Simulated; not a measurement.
# linear W chain: one chain at several levels of theory

How many channels does the linear W chain carry, and how sure is the answer?

Main program and level: unnamed code; DFT PBE, plane waves, PAW; relaxation of a chain's period, in the first sound run; inputs show where later runs differ.

### Step 1. The starting structure

The cell holds 1 atom: 1 W. Its edges and angles: a = 7.500 Å, b = 7.500 Å, c = 3.013 Å, α = 90.0°, β = 90.0°, γ = 90.0°. Vacuum lies along a and b. The structure's axis is c.

As a file:

```cif
data_structure
_symmetry_space_group_name_H-M 'P 1'
_symmetry_Int_Tables_number 1
_cell_length_a 7.5000
_cell_length_b 7.5000
_cell_length_c 3.0132
_cell_angle_alpha 90.000
_cell_angle_beta 90.000
_cell_angle_gamma 90.000
_cell_volume 169.49
loop_
_atom_site_label
_atom_site_type_symbol
_atom_site_fract_x
_atom_site_fract_y
_atom_site_fract_z
_atom_site_occupancy
W1 W 0.50000 0.50000 0.00000 1
```

### Step 2. Relaxation of atoms and period, level PBE, cutoff 420 eV

Band widths follow the bond lengths, so the chain is relaxed first. The atoms and the third cell vector are free; the box across stays fixed as vacuum. Moments are seeded so that a magnetic state can form if it lies lower. A Fermi-Dirac smearing is set since the result may be a metal. The pressure printed is a third of the stress's trace over the whole box, vacuum included; only the stress along the axis is relaxed.

The input, input.yaml:

```yaml
crystal:
  lattice:
    - [7.5, 0.0, 0.0]
    - [0.0, 7.5, 0.0]
    - [0.0, 0.0, 3.0132]
  atoms:
    - { symbol: W, position: [0.5, 0.5, 0.0], spin: 2.0 }
magnetization:
  spin_polarized: true
kpoints:
  mp_grid: { grid: [1, 1, 27] }
scf:
  occupations: { method: fermi_dirac, width: 0.05 }
hamiltonian:
  xc: pbe
relax:
  cell: { fix: [a, b, alpha, beta, gamma] }
  max_steps: 60
```

Started as:

```bash
dft run input.yaml --threads 4 --pin off --max-ram 8192MiB --backend cpu --events-out ev --progress --plain --runs-dir out
```

Numbers of over 12 decimals in the logs are rounded to 6 here.

Log:

```text
Engine: dft, aarch64-unknown-linux-gnu
Pseudopotentials: kind: paw
Pseudopotential: W, paw, valence charge 14, recommended cutoff 420 eV (normal), W.paw
Functional definition: PBE
  parameter kappa = 0.804
  parameter beta = 0.066725
  exchange = pbe_x(kappa = kappa, mu = beta*pi^2/3)
  correlation = pbe_c(beta = beta)
Crystal: 1 atoms, lattice volume = 169.493 Å³
Basis set: ecut = 420 eV, 3323 PW (Γ), exchange–correlation on 108×108×48 points (8 copies of the dense FFT grid, shifted against one another)
Bands: 12, of which v1, the nominal top of the filled ones, is band 7 counted from 1 (6 counted from 0)
Symmetry: 16 space group operations
Space group: P4/mmm (ITA 123), of the structure as read, at distance tolerance 5.5e-5 Å
Magnetic group: BNS 123.339 (UNI 999), of the structure as read, at distance tolerance 5.5e-5 Å
k-points: 14 of 27
Non-local potential: W, projectors of the file, l = 0: 3, l = 1: 2, l = 2: 2, l = 3: 1
PAW form: soft (Blöchl's): semilocal exchange-correlation on the pseudo side does not see the compensation charge
PAW one-centre angular grid: W, 590 points (default); XC on 64 Gauss nodes
Initial density: superposition of atomic densities (neutral atoms: chi_scale 0, normalization atom)
Starting moments: Σ|m| = 2 μB on 1 of 1 site
Initial wavefunctions: pseudopotential atomic-orbital guess
Functional: x = pbe(κ = 0.804, μ = 0.219515), c = pbe(β = 0.066725)
iter 1 solved again at ethr=2.50e-3 eV; its pass at ethr=3.10e-3 eV (dr2=3.50e-1 eV) is discarded
SCF iter   1: F=—  HF=-10377.407496 eV  |F-HF|=—  |Δ(HF+E_count)|=         —  Δρ=1.26e-2 (↑5.89e-3 ↓1.26e-2)  dr2=3.57e-1  dr2_m=1.05e-1  M=2.446 μB ∫|m|=2.446 μB  β_m=0.30  ethr=2.50e-3  ⟨swp⟩=1.0  Hψ=2381  notcnv=0
Mixer restart at iter 1: flushing history
preconditioner: auto → LDOS  [metal: Δε(μ)=0.050 eV  Ē_g=3.305 eV  σ=0.050 eV  W_gap=0.24  n_scr=12 (ndim 8)  ℏωp=7.0 eV  f_vac=0.606  D(μ)=5.45/eV (n_scr^D=42)]
spin=Collinear: LDOS preconditioning applied to the charge; magnetization (m = ρ↑ − ρ↓) channel mixes plain (no charge-response kernel on spin).
SCF iter   2: F=—  HF=-10377.445741 eV  |F-HF|=—  |Δ(HF+E_count)|=   3.82e-2  Δρ=9.43e-3 (↑6.07e-3 ↓9.43e-3)  dr2=1.58e-1  dr2_m=7.77e-2  M=2.594 μB ∫|m|=2.594 μB  β_m=0.64  ethr=2.50e-3  ⟨swp⟩=1.5  Hψ=370  notcnv=0
SCF iter   3: F=—  HF=-10377.892143 eV  |F-HF|=—  |Δ(HF+E_count)|=         —  Δρ=1.53e-2 (↑1.53e-2 ↓1.29e-2)  dr2=1.03e-1  dr2_m=2.78e-1  M=4.028 μB ∫|m|=4.028 μB  β_m=1.00  ethr=1.13e-3  ⟨swp⟩=3.0  Hψ=705  notcnv=0
Mixer restart at iter 3: flushing history
SCF iter   4: F=—  HF=-10377.936932 eV  |F-HF|=—  |Δ(HF+E_count)|=   4.48e-2  Δρ=2.97e-3 (↑2.97e-3 ↓2.20e-3)  dr2=2.26e-2  dr2_m=5.29e-3  M=4.263 μB ∫|m|=4.263 μB  β_m=0.64  ethr=3.57e-4  ⟨swp⟩=2.8  Hψ=809  notcnv=0  defer=8
SCF iter   5: F=—  HF=-10377.939987 eV  |F-HF|=—  |Δ(HF+E_count)|=   3.05e-3  Δρ=1.92e-3 (↑1.70e-3 ↓1.92e-3)  dr2=8.67e-4  dr2_m=4.78e-3  M=4.363 μB ∫|m|=4.363 μB  β_m=0.75  ethr=1.61e-4  ⟨swp⟩=2.4  Hψ=721  notcnv=0  defer=10
SCF iter   6: F=—  HF=-10377.944467 eV  |F-HF|=—  |Δ(HF+E_count)|=   4.48e-3  Δρ=8.91e-4 (↑8.17e-4 ↓8.91e-4)  dr2=1.35e-4  dr2_m=1.08e-3  M=4.403 μB ∫|m|=4.403 μB  β_m=0.88  ethr=6.19e-6  ⟨swp⟩=2.1  Hψ=623  notcnv=0  defer=11
SCF iter   7: F=—  HF=-10377.946323 eV  |F-HF|=—  |Δ(HF+E_count)|=   1.86e-3  Δρ=4.95e-4 (↑4.95e-4 ↓4.48e-4)  dr2=2.50e-5  dr2_m=3.40e-4  M=4.458 μB ∫|m|=4.458 μB  β_m=0.94  ethr=9.64e-7  ⟨swp⟩=2.4  Hψ=641  notcnv=0  defer=11
SCF iter   8: F=—  HF=-10377.946751 eV  |F-HF|=—  |Δ(HF+E_count)|=   4.28e-4  Δρ=3.87e-4 (↑3.87e-4 ↓3.44e-4)  dr2=2.39e-5  dr2_m=2.04e-4  M=4.501 μB ∫|m|=4.501 μB  β_m=0.55  ethr=1.79e-7  ⟨swp⟩=2.3  Hψ=621  notcnv=0  defer=11
SCF iter   9: F=-10377.947163 eV  HF=-10377.947152 eV  |F-HF|=1.10e-5  |Δ(HF+E_count)|=   4.02e-4  Δρ=1.37e-4 (↑1.37e-4 ↓1.13e-4)  dr2=1.58e-5  dr2_m=1.88e-5  M=4.587 μB ∫|m|=4.587 μB  β_m=0.85  ethr=1.71e-7  ⟨swp⟩=3.5  Hψ=777  notcnv=0  defer=11
SCF iter  10: F=-10377.947187 eV  HF=-10377.947178 eV  |F-HF|=8.94e-6  |Δ(HF+E_count)|=   2.58e-5  Δρ=4.91e-5 (↑4.91e-5 ↓4.72e-5)  dr2=7.49e-7  dr2_m=3.34e-6  M=4.596 μB ∫|m|=4.596 μB  β_m=0.92  ethr=1.13e-7  ⟨swp⟩=2.4  Hψ=612  notcnv=0  defer=11
SCF iter  11: F=-10377.947192 eV  HF=-10377.947192 eV  |F-HF|=1.70e-7  |Δ(HF+E_count)|=   1.39e-5  Δρ=3.27e-5 (↑3.27e-5 ↓2.74e-5)  dr2=1.44e-7  dr2_m=1.38e-6  M=4.609 μB ∫|m|=4.609 μB  β_m=0.96  ethr=5.35e-9  ⟨swp⟩=3.5  Hψ=718  notcnv=0  defer=11
SCF iter  12: F=-10377.947193 eV  HF=-10377.947193 eV  |F-HF|=2.48e-8  |Δ(HF+E_count)|=   9.47e-7  Δρ=8.69e-6 (↑8.69e-6 ↓7.62e-6)  dr2=1.59e-8  dr2_m=1.01e-7  M=4.604 μB ∫|m|=4.604 μB  β_m=0.91  ethr=1.03e-9  ⟨swp⟩=3.4  Hψ=698  notcnv=0  defer=11
SCF iter  13: F=-10377.947193 eV  HF=-10377.947193 eV  |F-HF|=1.18e-9  |Δ(HF+E_count)|=   6.08e-8  Δρ=2.17e-6 (↑2.17e-6 ↓2.02e-6)  dr2=1.25e-9  dr2_m=6.59e-9  M=4.605 μB ∫|m|=4.605 μB  β_m=0.96  ethr=1.13e-10  ⟨swp⟩=2.3  Hψ=557  notcnv=0  defer=11
SCF iter  14: F=-10377.947193 eV  HF=-10377.947193 eV  |F-HF|=2.51e-10  |Δ(HF+E_count)|=   4.50e-9  Δρ=4.01e-7 (↑4.01e-7 ↓3.53e-7)  dr2=7.69e-11  dr2_m=2.05e-10  M=4.605 μB ∫|m|=4.605 μB  ethr=8.91e-12  ⟨swp⟩=1.1  Hψ=1011  notcnv=0
at 1 of the mixer's solves, the last at iteration 8, it left a direction of its history that read negative out of its fit and stepped the other way along it
SCF 1 converged in 14 iterations: F = -10377.947193 eV  dr2 = 7.69e-11
  greatest PAW one-centre occupation: 1.000 electrons in one spin orbital (limit 2), on the W atom at site 0 (counted from 0), in its partial waves of l = 0
relax step   1: F+E_penalty+E_count = -10377.94719322 eV  Δ(F+E_penalty+E_count) = +0.000e0 eV  max|allowed force component| = 0.000e0 eV/Å  Δτ_max = 0.0000 Å  P = -1.013 GPa  Ω = 169.493 Å³  fix = [a, b, alpha, beta, gamma]  reactions: a -0.145, b -0.145 GPa  (14 SCF iters, dr2 threshold 1.00e-7 eV, accepted)
Crystal: 1 atoms, lattice volume = 161.673 Å³
Basis set: ecut = 420 eV, 3145 PW (Γ), exchange–correlation on 108×108×48 points (8 copies of the dense FFT grid, shifted against one another)
Initial density: handed on by an earlier stage of this run
Starting moments: Σ|m| = 2 μB on 1 of 1 site; this step starts from the density that it was given
Initial wavefunctions: those handed on with the density
iter 1 solved again at ethr=5.91e-5 eV; its pass at ethr=3.10e-3 eV (dr2=8.27e-3 eV) is discarded
[...]
SCF iter  10: F=-10378.365919 eV  HF=-10378.365919 eV  |F-HF|=1.27e-10  |Δ(HF+E_count)|=   3.55e-8  Δρ=1.22e-6 (↑1.22e-6 ↓5.86e-7)  dr2=1.27e-9  dr2_m=9.10e-10  M=2.985 μB ∫|m|=2.985 μB  ethr=1.38e-10  ⟨swp⟩=2.1  Hψ=1074  notcnv=0
SCF 3 converged in 10 iterations: F = -10378.365919 eV  dr2 = 1.27e-9
relax step   3: F+E_penalty+E_count = -10378.36591851 eV  Δ(F+E_penalty+E_count) = -2.359e-1 eV  max|allowed force component| = 0.000e0 eV/Å  Δτ_max = 0.0000 Å  P = -1.788 GPa  Ω = 153.410 Å³  energy of the carried Pulay correction = +5.304e-4 eV  fix = [a, b, alpha, beta, gamma]  reactions: a -0.169, b -0.169 GPa  (10 SCF iters, dr2 threshold 1.00e-7 eV, accepted)
[...]
relax step   4: F+E_penalty+E_count = -10378.67958163 eV  Δ(F+E_penalty+E_count) = -3.137e-1 eV  max|allowed force component| = 0.000e0 eV/Å  Δτ_max = 0.0000 Å  P = -2.135 GPa  Ω = 145.147 Å³  energy of the carried Pulay correction = +8.392e-4 eV  fix = [a, b, alpha, beta, gamma]  reactions: a -0.220, b -0.220 GPa  (9 SCF iters, dr2 threshold 1.00e-7 eV, accepted)
[...]
relax step   5: F+E_penalty+E_count = -10378.96081451 eV  Δ(F+E_penalty+E_count) = -2.812e-1 eV  max|allowed force component| = 0.000e0 eV/Å  Δτ_max = 0.0000 Å  P = -2.225 GPa  Ω = 136.885 Å³  energy of the carried Pulay correction = +1.178e-3 eV  fix = [a, b, alpha, beta, gamma]  reactions: a -0.232, b -0.232 GPa  (30 SCF iters, dr2 threshold 1.00e-7 eV, accepted)
[...]
relax step   6: F+E_penalty+E_count = -10379.12413765 eV  Δ(F+E_penalty+E_count) = -1.633e-1 eV  max|allowed force component| = 0.000e0 eV/Å  Δτ_max = 0.0000 Å  P = -0.059 GPa  Ω = 128.622 Å³  energy of the carried Pulay correction = +1.551e-3 eV  fix = [a, b, alpha, beta, gamma]  reactions: a -0.231, b -0.231 GPa  (11 SCF iters, dr2 threshold 1.00e-7 eV, accepted)
[...]
relax step   7: F+E_penalty+E_count = -10379.12440007 eV  Δ(F+E_penalty+E_count) = -2.624e-4 eV  max|allowed force component| = 0.000e0 eV/Å  Δτ_max = 0.0000 Å  P = -0.166 GPa  Ω = 128.984 Å³  energy of the carried Pulay correction = +1.534e-3 eV  fix = [a, b, alpha, beta, gamma]  reactions: a -0.231, b -0.231 GPa  (11 SCF iters, dr2 threshold 1.00e-7 eV, accepted)
Basis set: ecut = 420 eV, 2511 PW (Γ), exchange–correlation on 108×108×32 points (8 copies of the dense FFT grid, shifted against one another)
Initial wavefunctions: pseudopotential atomic-orbital guess (no wavefunctions were taken with the density)
iter 1 solved again at ethr=1.04e-7 eV; its pass at ethr=3.10e-3 eV (dr2=1.46e-5 eV) is discarded
SCF iter   1: F=—  HF=-10379.123826 eV  |F-HF|=—  |Δ(HF+E_count)|=         —  Δρ=5.56e-5 (↑5.56e-5 ↓5.56e-5)  dr2=2.25e-6  dr2_m=8.28e-12  M=0.000 μB ∫|m|=0.000 μB  β_m=0.65  ethr=1.04e-7  ⟨swp⟩=3.6  Hψ=3085  notcnv=0
preconditioner: auto → LDOS  [metal: Δε(μ)=0.063 eV  Ē_g=5.235 eV  σ=0.050 eV  W_gap=0.30  n_scr=8 (ndim 8)  ℏωp=8.0 eV  f_vac=0.625  D(μ)=2.96/eV (n_scr^D=20)]
spin=Collinear: LDOS preconditioning applied to the charge; magnetization (m = ρ↑ − ρ↓) channel mixes plain (no charge-response kernel on spin).
SCF iter   2: F=—  HF=-10379.123827 eV  |F-HF|=—  |Δ(HF+E_count)|=   8.96e-7  Δρ=2.00e-5 (↑2.00e-5 ↓1.99e-5)  dr2=3.33e-7  dr2_m=2.68e-12  M=0.000 μB ∫|m|=0.000 μB  β_m=0.61  ethr=1.61e-8  ⟨swp⟩=2.0  Hψ=536  notcnv=0
SCF iter   3: F=—  HF=-10379.123828 eV  |F-HF|=—  |Δ(HF+E_count)|=   2.80e-7  Δρ=3.57e-6 (↑3.57e-6 ↓3.55e-6)  dr2=1.75e-8  dr2_m=7.66e-13  M=0.000 μB ∫|m|=0.000 μB  β_m=0.72  ethr=2.38e-9  ⟨swp⟩=2.6  Hψ=541  notcnv=0
SCF iter   4: F=—  HF=-10379.123828 eV  |F-HF|=—  |Δ(HF+E_count)|=   9.78e-8  Δρ=9.56e-7 (↑9.52e-7 ↓9.56e-7)  dr2=1.92e-9  dr2_m=2.63e-13  M=0.000 μB ∫|m|=0.000 μB  β_m=0.81  ethr=1.25e-10  ⟨swp⟩=2.0  Hψ=424  notcnv=0
SCF iter   5: F=—  HF=-10379.123828 eV  |F-HF|=—  |Δ(HF+E_count)|=   4.35e-9  Δρ=2.81e-7 (↑2.80e-7 ↓2.81e-7)  dr2=2.47e-10  dr2_m=8.36e-14  M=0.000 μB ∫|m|=0.000 μB  β_m=0.84  ethr=1.37e-11  ⟨swp⟩=2.1  Hψ=447  notcnv=0
SCF iter   6: F=—  HF=-10379.123828 eV  |F-HF|=—  |Δ(HF+E_count)|=   8.00e-9  Δρ=8.83e-8 (↑8.64e-8 ↓8.83e-8)  dr2=1.07e-11  dr2_m=3.71e-14  M=0.000 μB ∫|m|=0.000 μB  β_m=0.86  ethr=1.76e-12  ⟨swp⟩=2.0  Hψ=426  notcnv=0
SCF iter   7: F=-10379.123828 eV  HF=-10379.123828 eV  |F-HF|=1.09e-11  |Δ(HF+E_count)|=  8.19e-11  Δρ=2.37e-8 (↑2.37e-8 ↓2.37e-8)  dr2=5.96e-13  dr2_m=5.35e-15  M=0.000 μB ∫|m|=0.000 μB  ethr=1.00e-12  ⟨swp⟩=4.2  Hψ=1291  notcnv=0
the starting moments were not kept: the SCF closed with an absolute magnetisation of 1.5e-6 μB, where they sum to 2 μB in size (1 site). That is at most 0.1 of that sum. Measured as dr2_m measures the in/out step, that magnetisation stands 5.2e-13 eV from none, at or under the dr2_threshold of 1.0e-11 eV: it is no larger than a step whose dr2_m would equal this threshold.
SCF 8 converged in 7 iterations: F = -10379.123828 eV  dr2 = 5.96e-13
relax step   8: F+E_penalty+E_count = -10379.12382760 eV  Δ(F+E_penalty+E_count) = +5.725e-4 eV  max|allowed force component| = 0.000e0 eV/Å  Δτ_max = 0.0000 Å  P = -0.170 GPa  Ω = 128.984 Å³  fix = [a, b, alpha, beta, gamma]  reactions: a -0.234, b -0.234 GPa  stress off target by 4.33e-2 GPa on what of the cell is left free  SCF on the basis re-selected at this cell (its energy is not comparable with the rows above)  (7 SCF iters)
basis re-selected at this cell: Δ(F+E_penalty+E_count) = +5.725e-4 eV, ΔP = -0.004 GPa vs the last step (what re-selecting the basis moved, of the pressure what is left beyond the Pulay correction that the steps carried, after the strain that the cell walked since its last selection, with what the two solves' SCF thresholds leave and, on support functions, any second-order correction that the steps lacked; it is no measure of the basis error at this ecutwfc). The dense FFT grid was sized anew with the basis: this SCF ran on 54×54×16 points, the steps before it on 54×54×24, so part of this shift can come from that change (see relax.cell in the input reference). [rest of the remark cut]
SCF converged after 7 iterations
Magnetization: 0.0000 μB (7.0000 up, 7.0000 down)
Absolute magnetization: 0.0000 μB (∫|ρ↑−ρ↓|, with the PAW one-centre terms)
Spin contamination: 0.0000 ħ² per cell (⟨S²⟩ above its minimum at these occupations)
Per-site moments (μB) at R_I (Å): [(8.465123535009147e-7, 0.945882)]
Free energy (F): -10379.123828 eV
Harris-Foulkes:  -10379.123828 eV  (|F-HF|=1.09e-11)
Internal energy: -10379.100189 eV  (E = F + TS)
E sigma→0 (E₀):  -10379.112008 eV
Entropy (-TS):   -0.023638 eV (-23.638 meV/atom)
Fermi energy:    -1.338717 eV
--- Per-component energies (eV) ---
  E_band       = -403.685229
  E_kinetic    = 445.741416
  E_local      = -2919.809226  (includes V_loc(G=0)·N_el)
  E_nonlocal   = 6.672471
  E_hartree    = 1210.700819
  E_xc         = -261.468049
  E_vxc        = -231.490145  (∫ρ·V_xc dr)
  E_paw        = -8563.764540  (= ΣΔE_a)
  E_vpaw       = -126.201320  (= ΣTr[D̂ρ^β])
  E_aug_tail   = -0.000061  (compensation charges beyond the density's cutoff)
  E_ewald      = -297.173018
  E_smearing   = -0.023638  (= −TS)
  E_closure    = 0.000000  (closes the sum)
  Σ components = -10379.123828   (vs F -10379.123828, Δ=0.00e0)
--- Forces (eV/Å), atoms counted from 1 ---
  atom   1  W      0.00000000     0.00000000     0.00000000
  max |Σ_I F_I| component: 1.01e-28 eV/Å
--- Stress (GPa, compression-positive) ---
       -0.233798       0.000000       0.000000
        0.000000      -0.233798       0.000000
        0.000000       0.000000      -0.043330
  P = ⅓ Tr σ = -0.1703 GPa (-1.703 kbar)
--- Relaxed structure (7 steps of the walk, 7 accepted, 1 SCFs on fresh bases) ---
  F+E_penalty+E_count = -10379.12382760 eV   max|allowed force component| = 0.000e0 eV/Å   (the final SCF, on the basis selected at the relaxed cell)
  cell:  # Å, volume = 128.9839 Å³
    - [7.5, 0.0, 0.0]
    - [0.0, 7.5, 0.0]
    - [0.0, 0.0, 2.293047]
  atoms:
    - { symbol: W, position: [0.5, 0.5, 0.0] }
```

Wall time 13 s (4 threads of Arm Neoverse V2, shared host); peak memory 0.42 GiB.

Relaxation path:

```csv
step,energy less that of the first step (eV),largest force component (eV/Å),pressure (GPa),volume (Å³)
1,0.0000,0.0000,-1.01,169.49
2,-0.1828,0.0000,-1.52,161.67
3,-0.4187,0.0000,-1.79,153.41
4,-0.7324,0.0000,-2.14,145.15
5,-1.0136,0.0000,-2.22,136.88
6,-1.1769,0.0000,-0.06,128.62
7,-1.1772,0.0000,-0.17,128.98
8*,-1.1766,0.0000,-0.17,128.98
```

Relaxation steps marked * repeat the geometry before them on a plane-wave basis chosen anew for their cell, so energy and pressure can jump there.

```csv
cell as run,before,after,change
c (Å),3.013,2.293,-23.9 %
```

Final coordinates:

```xyz
1
Lattice="7.5000 0.0000 0.0000 0.0000 7.5000 0.0000 0.0000 0.0000 2.2930" Properties=species:S:1:pos:R:3
W     3.7500    3.7500    0.0000
```

This step gave:

```
energy at zero smearing    : -10379.1120 eV
cell length along the wire : 2.293 Å
```

The cell's length comes to 2.293 Å with no moment. That is -24 % against the start, more than a small adjustment.

The cell shrank by 23.9 % in its periodic edges.

[end of part 1 of 3]

[Logs are printed without paths, hosts, clocks, repeated set-up lines and the standing remarks that a program may print on its own settings, such as how far it seeks lower states.]

[Hosts, paths, dates, database ids (printed as entryN), source tags and the programs' standing remarks are cut or masked in the printed files.]
